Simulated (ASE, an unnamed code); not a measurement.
# Structural relaxation of hcp Zr, an end member of the Hf–Zr series (288 atoms), part 2 of 2

Aim: bring hcp Zr, an end member of the Hf–Zr series (288 atoms) to a nearby minimum of the energy and see what moves.

unnamed code; Kohn-Sham DFT, revPBE, PAW (set soft_2), localised support functions (medium).

The cell: 288 Zr. The Brillouin zone is sampled at Γ only, in a cell whose shortest periodic width is 17 Å.

So far. Step 2 (Relaxation): The relaxation changed the energy by -3.64 meV/atom, and atoms moved by 0.036 Å r.m.s., 0.088 Å at most.

### 4. Single point at the relaxed geometry

One more single point at the end of the walk gives the fuller output and checks the residual forces.

input.yaml reads:

```yaml
crystal:
  lattice:
    - [19.392, 0.0, 0.0]
    - [-9.696, 16.79396, 0.0]
    - [0.0, 0.0, 20.588]
  atoms:
    - { symbol: Zr, position: [0.99996, 0.99998, 5.0e-05] }
    - { symbol: Zr, position: [0.05549, 0.11107, 0.12502] }
    - { symbol: Zr, position: [0.99995, 0.99997, 0.24998] }
    - { symbol: Zr, position: [0.05547, 0.11112, 0.37501] }
    - { symbol: Zr, position: [0.99984, 2.0e-05, 0.50001] }
    - { symbol: Zr, position: [0.05545, 0.11109, 0.62505] }
    - { symbol: Zr, position: [0.99973, 0.99992, 0.74995] }
    - { symbol: Zr, position: [0.05531, 0.11099, 0.87497] }
    - { symbol: Zr, position: [0.99996, 0.16663, 3.0e-05] }
    - { symbol: Zr, position: [0.05546, 0.27777, 0.12511] }
    - { symbol: Zr, position: [0.99991, 0.16662, 0.25001] }
    - { symbol: Zr, position: [0.05557, 0.27781, 0.37501] }
    - { symbol: Zr, position: [0.99993, 0.16674, 0.50009] }
    - { symbol: Zr, position: [0.05539, 0.27789, 0.62499] }
    - { symbol: Zr, position: [0.99984, 0.16675, 0.74996] }
    - { symbol: Zr, position: [0.05545, 0.27769, 0.87502] }
    - { symbol: Zr, position: [0.99984, 0.33314, 0.99995] }
    - { symbol: Zr, position: [0.0554, 0.44431, 0.12494] }
    - { symbol: Zr, position: [0.99986, 0.33335, 0.25008] }
    - { symbol: Zr, position: [0.05557, 0.44453, 0.37505] }
    - { symbol: Zr, position: [0.99986, 0.33336, 0.49998] }
    - { symbol: Zr, position: [0.0553, 0.44441, 0.62502] }
    - { symbol: Zr, position: [0.99981, 0.33334, 0.75007] }
    - { symbol: Zr, position: [0.05539, 0.4444, 0.87503] }
    - { symbol: Zr, position: [0.99991, 0.49998, 1.0e-05] }
    - { symbol: Zr, position: [0.05557, 0.61105, 0.12499] }
    - { symbol: Zr, position: [1.0e-05, 0.50003, 0.25001] }
    - { symbol: Zr, position: [0.0555, 0.61117, 0.37498] }
    - { symbol: Zr, position: [0.99995, 0.50012, 0.49999] }
    - { symbol: Zr, position: [0.05542, 0.61121, 0.62496] }
    - { symbol: Zr, position: [0.99984, 0.50006, 0.74995] }
    - { symbol: Zr, position: [0.05538, 0.61105, 0.87501] }
    [... 250 atom lines left out ...]
    - { symbol: Zr, position: [0.83326, 0.83326, 0.24996] }
    - { symbol: Zr, position: [0.88886, 0.94446, 0.37495] }
    - { symbol: Zr, position: [0.83316, 0.83341, 0.50001] }
    - { symbol: Zr, position: [0.88864, 0.94444, 0.62498] }
    - { symbol: Zr, position: [0.8331, 0.83336, 0.74999] }
    - { symbol: Zr, position: [0.88877, 0.94435, 0.87503] }
kpoints:
  mp_grid: { grid: [1, 1, 1] }
hamiltonian:
  xc: revpbe
scf:
  occupations: { method: methfessel_paxton, width: 0.15 }
  eigensolver: { kind: { support_functions: { accuracy: medium } } }
  max_iter: 150
output:
  forces: true
  stress: true
  populations: true
  dos:
    method: { smearing: { sigma: 0.08 } }
    de: 0.1
    projected: { site_lists: { Zr: [Zr] } }
  eigenvalues: true
  write_density: true
  write_potential: true
  volumetric_format: npy
```

Launch:

```console
$ dft run input.yaml --threads 32 --pin off --max-ram 143360MiB --backend cuda --events-out ev --progress --plain --runs-dir out
```

Numbers of over 12 decimals in the logs are rounded to 6 here.

Output:

```text
[...]
GPU FFT provider: cuFFT
GPU libraries: cuBLAS 13.8.1, cuFFT 12.4.0, cuSOLVER 12.3.2
[...]
Crystal: 288 atoms, lattice volume = 6704.863 Å³
Basis set: ecut = 420 eV, 131109 PW (Γ), exchange–correlation on 270×270×288 points (8 copies of the dense FFT grid, shifted against one another)
Bands: 2074, of which v1, the nominal top of the filled ones, is band 1728 counted from 1 (1727 counted from 0)
Symmetry: 1 space group operations
k-points: 1
[...]
GPU buffer pool allocated for 2624400 grid points (all kernels)
[...]
SCF iter   1: F=—  HF=-1206289.475050 eV  |F-HF|=—  |Δ(HF+E_count)|=         —  Δρ=2.33e-2  dr2=4.39e1  ethr=1.00e-1
[...]
SCF iter  10: F=-1206342.729227 eV  HF=-1206342.729228 eV  |F-HF|=9.99e-7  |Δ(HF+E_count)|=   1.57e-2  S|Δr|=    0.00e0  Δρ=7.31e-6  dr2=3.50e-6  ethr=1.75e-10
SCF 1 converged in 10 iterations: F = -1206342.923525 eV  dr2 = 3.50e-6
[...]
output.dos: on the support functions the solved levels are converged up to 0.408 eV from the Fermi level, so that the curves end at -0.104 eV, below the run's highest bands: a larger scf.n_extra_bands or scf.max_iter (beside forces or a stress its default or more) can extend them
SCF converged after 10 iterations
[...]
Free energy (F): -1206342.923525 eV
[...]
Internal energy: -1206343.304455 eV  (E = F + TS)
E sigma→0 (E₀):  -1206343.018758 eV
Entropy (-TS):   0.380930 eV (1.323 meV/atom)
Fermi energy:    14.134295 eV
[...]
--- Forces (eV/Å), atoms counted from 1 ---
[... 288 lines of forces left out ...]
  max |Σ_I F_I| component: 2.99e-2 eV/Å
--- Stress (GPa, compression-positive) ---
        1.502722       0.003659      -0.000184
        0.003659       1.509618       0.000114
       -0.000184       0.000114       2.491942
  P = ⅓ Tr σ = 1.8348 GPa (18.348 kbar)
--- Band table (eV) ---
[... left out ...]
--- Löwdin populations: 288 sites ---
  site symbol       q [e]
[... 288 lines, one an atom, left out ...]
  spilling = 0.006094 (of n_electrons = 3456.000000)
```

Run time: 19 s. Hardware: 1 × NVIDIA GB200 with 32 threads of Arm Neoverse V2, shared host; peak memory 4.2 GiB; 48 s of CPU time.

That memory is the host's; the program planned up to 14.6 GiB on the GPU.

Numbers from this run:

```yaml
free_energy: -1206342.9235 eV
free_energy_per_atom: -4188.6907 eV/atom
scf_cycles: 10
pressure: 1.835 GPa
r_m_s_force_component: 0.00197 eV/Å
longest_force: 0.00877 eV/Å
fermi_energy: 14.13 eV
levels_partly_filled_by_over_2_per_cent: 38
spilling_of_the_projection: 0.006094
```

The mean of these charges, 0.073 e, is only the charge that the projection spills.

Löwdin charges by element (they lack the spilled electrons, 0.073 e an atom on average):

| element | coordination | atoms | mean charge (e) | spread | least | most |
| --- | --- | --- | --- | --- | --- | --- |
| Zr | all | 288 | 0.0731 | 1.0e-4 | 0.0729 | 0.0734 |

States in the cell by windows of 1 eV, zero at the Fermi level; some projections on atomic orbitals stand beside the total:

| from (eV) | to (eV) | total | Zr d | Zr s |
| --- | --- | --- | --- | --- |
| -18 | -6 | 0.0 | 0.0 | 0.0 |
| -6 | -5 | 13.2 | 0.1 | 12.9 |
| -5 | -4 | 32.0 | 1.3 | 29.8 |
| -4 | -3 | 118.3 | 41.1 | 73.9 |
| -3 | -2 | 330.2 | 260.6 | 63.4 |
| -2 | -1 | 323.0 | 287.2 | 24.8 |

The curve was stored every 0.10 eV, coarse against its broadening of 0.08 eV, so these counts are rough.

The stored curve holds about 1138 of the 3456 electrons; the rest, give or take the few that broadening carries across the Fermi level, lie in deeper levels below its range.

Not all projections were asked for or kept, so they needn't add up to the total.

The levels nearest the highest filled one (over half full), pooled over k-points and spins:

| level less the highest filled one (eV) | occupation |
| --- | --- |
| -0.0619 | 1.82 |
| -0.0618 | 1.82 |
| -0.0617 | 1.82 |
| -0.0616 | 1.82 |
| -2.0e-4 | 1.28 |
| 0 | 1.28 |
| 0.0495 | 0.733 |
| 0.0496 | 0.732 |
| 0.0517 | 0.709 |
| 0.0518 | 0.708 |
| 0.0527 | 0.699 |
| 0.0528 | 0.698 |

Löwdin charges run from +0.07 to +0.07 e, about a mean that is the spilled charge alone. Among metals such projection charges depend strongly on the orbitals used and are no measure of ionicity.

The surroundings of Zr175, picked at random, nearest first, numbered as they follow in the input and with coordinates relative to it.

| atom | x | y | z | distance (Å) | bonds | Löwdin charge (e) |
| --- | --- | --- | --- | --- | --- | --- |
| Zr175 | 0.00 | 0.00 | 0.00 | 0.00 | 12 | 0.07 |
| Zr176 | 0.00 | 1.86 | 2.57 | 3.18 | 12 | 0.07 |
| Zr118 | -1.62 | -0.93 | -2.57 | 3.18 | 12 | 0.07 |
| Zr174 | 0.00 | 1.87 | -2.57 | 3.18 | 12 | 0.07 |
| Zr166 | 1.62 | -0.93 | -2.57 | 3.18 | 12 | 0.07 |
| Zr120 | -1.61 | -0.94 | 2.57 | 3.18 | 12 | 0.07 |
| Zr168 | 1.62 | -0.93 | 2.58 | 3.18 | 12 | 0.07 |
| Zr167 | 1.62 | -2.80 | 0.00 | 3.23 | 12 | 0.07 |
| Zr223 | 3.23 | 0.00 | 0.00 | 3.23 | 12 | 0.07 |
| Zr127 | -3.23 | 0.00 | 0.00 | 3.23 | 12 | 0.07 |
| Zr231 | 1.62 | 2.80 | 0.00 | 3.23 | 12 | 0.07 |
| Zr183 | -1.62 | 2.80 | 0.00 | 3.23 | 12 | 0.07 |
| Zr119 | -1.62 | -2.80 | 0.00 | 3.23 | 12 | 0.07 |

The column of bonds counts only the pairs Zr-Zr within 3.62 Å; other neighbours, such as metal atoms beside each other in a compound, aren't counted, and periodic images can show an atom twice.

### 5. What came out

- energy change in the relaxation: -3.639 meV/atom
- r.m.s. displacement: 0.036 Å
- largest displacement: 0.088 Å
- free energy per atom: -4188.6907 eV/atom
- density: 6.507 g/cm³
- pressure: 1.835 GPa
- r.m.s. force component: 0.00197 eV/Å
- wall time of the 2 DFT runs: 53 s

**Reading.** Relaxation lowers the energy by 3.64 meV/atom and moves atoms by 0.036 Å r.m.s. By the final cutoffs no bond was broken or made. The r.m.s. move is of the size of the random displacements put into the start (0.035 Å r.m.s. in three dimensions). From the first step to the last the energy fell by 1.048 eV, and the largest move was 0.09 Å (Zr222). By these cutoffs all Zr atoms have 12 bonded neighbours. 38 levels are partly filled, by over 2 % (at Γ alone), as in a metal.

What to keep in mind: The pressure of 1.8 GPa shows the cell to be compressed for this functional.

[Logs are printed without paths, hosts, clocks, repeated set-up lines and the standing remarks that a program may print on its own settings, such as how far it seeks lower states.]

[Hosts, paths, dates, database ids (printed as entryN), source tags and the programs' standing remarks are cut or masked in the printed files.]
